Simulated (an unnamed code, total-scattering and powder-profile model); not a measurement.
**What does this PDF say?**

The sample is crystalline V2CdSe4. Simulated PDF in the usual small-box form: Gaussian pair peaks weighted by bi bj/⟨b⟩² (atomic numbers for X-rays), the baseline −4πρ₀r, resolution damping and a Fourier cut at Qmax. Settings: X-ray weights (bi = Z), Uiso Cd 0.0071, Se 0.0079, V 0.0098 Å², Qmax 25 Å⁻¹, Qdamp 0.03 Å⁻¹, Qbroad 0 Å⁻¹, δ₂ 2.5 Å², r up to 10.0 Å.

```csv
r (Å),G (Å⁻²)
0.90,-0.46
1.05,-0.51
1.20,-0.62
1.35,-0.66
1.50,-0.75
1.65,-0.84
1.80,-0.87
1.95,-1.01
2.10,-1.00
2.25,-0.17
2.40,1.65
2.55,1.56
2.70,0.74
2.85,-1.27
3.00,-1.47
3.15,-1.57
3.30,-1.56
3.45,-1.03
3.60,-0.29
3.75,0.62
3.90,2.52
4.05,1.98
4.20,0.39
4.35,0.70
4.50,1.93
4.65,2.35
4.80,0.88
4.95,-1.59
5.10,-2.47
5.25,-2.51
5.40,-1.57
5.55,0.56
5.70,0.06
5.85,-0.08
6.00,1.20
6.15,-0.46
6.30,-1.98
6.45,-2.37
6.60,-0.69
6.75,2.35
6.90,3.45
7.05,1.70
7.20,0.23
7.35,0.45
7.50,-1.05
7.65,-2.66
7.80,-0.32
7.95,1.59
8.10,-0.06
8.25,1.52
8.40,2.41
8.55,-0.47
8.70,-1.64
8.85,-0.71
9.00,0.49
9.15,0.43
9.30,-2.07
9.45,-3.48
9.60,-1.96
9.75,-0.32
9.90,-0.97
```

Q: Which pairs make the first peaks, at what distances and how many?

| maximum (Å) | G (Å⁻²) | heaviest pairs near it |
| --- | --- | --- |
| 2.42 | 1.7 | Se–V 2.397 Å, 2 per Se on average |
| 3.95 | 2.8 | Cd–V 3.967 Å, 8 per Cd on average; Se–Se 3.856 to 3.956 Å, 4 per Se on average; V–V 3.934 Å, 4 per V on average |

Weights bi bj/⟨b⟩² an atom pair: Cd–Cd 2.13, Cd–Se 1.51, Cd–V 1.02, Se–Se 1.07, Se–V 0.72, V–V 0.49.

Further pairs under 3.3 Å, not among the heaviest above: Cd–Se 2.628 Å, 4 per Cd.

Below the shortest distance G follows −4πρ₀r with ρ₀ = 0.0400 Å⁻³, a slope of -0.502 Å⁻³. The cut at Qmax adds ripples of period 2π/Qmax = 0.25 Å.

The structure:

Space group P-42m (no. 111), a = 5.5633 Å, c = 5.6570 Å.

```csv
site,atom,x,y,z
1a,Cd,0,0,0
4n,Se,0.7234,0.7234,0.2606
2f,V,0,1/2,1/2
```

A made-up structure: cell and coordinates come from a PBEsol relaxation of a made-up starting structure.

The run (unnamed code, cell relaxation, PBEsol, spin-polarised, V2CdSe4, 7 atoms, k-mesh 5×5×5, cutoff 420 eV) took 1.8 min on 4 threads of Arm Neoverse V1, shared host.

[Logs are printed without paths, hosts, clocks, repeated set-up lines and the standing remarks that a program may print on its own settings, such as how far it seeks lower states.]

[A formula made up here can match a known compound.]
